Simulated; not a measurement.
**What do other settings change for twisted silicene bilayer, 87.80° (52 atoms)?**

The cell holds 52 atoms: 52 Si. Its edges and angles: a = 13.917 Å, b = 13.917 Å, c = 20.140 Å, α = 90.0°, β = 90.0°, γ = 120.0°. It derives from Si (silicene). Silicene (a = 3.86 Å) under silicene (a = 3.86 Å), bilayer, commensurate cell of 13 unit cells a layer, twist 87.80 deg; facing planes 3.26 Å apart; 16 Å of vacuum; layers as built, displaced by a Gaussian of 0.01 Å. Regions: layer 1, 26 atoms (26 Si); layer 2, 26 atoms (26 Si). Vacuum lies along c.

Geometry: as built.

Reference run: Kohn-Sham DFT, PBE+D4, PAW (set soft_2), plane waves, cutoff 420 eV, k-mesh 3×3×1, fermi-dirac smearing of 0.05 eV.

| Property | Result |
| --- | --- |
| r.m.s. force component | 0.239 eV/Å |
| SCF cycles | 9 |
| time | 2.2 min on 4 threads of AMD EPYC 7R43, shared host |

Variants, in no order:
A. support functions high
B. Γ point alone
C. isolated slab (cell lengthened by the program)

**Question.** Rank the variants by how far their forces lie from the reference's, least first.

C, A, B.

| variant | Δ force, r.m.s. (meV/Å) | share of r.m.s. force (%) |
| --- | --- | --- |
| C. isolated slab (cell lengthened by the program) | 0.056 | 0.0234 |
| A. support functions high | 0.091 | 0.0383 |
| B. Γ point alone | 75.6 | 31.6 |

[Hosts, paths, dates, database ids (printed as entryN), source tags and the programs' standing remarks are cut or masked in the printed files.]
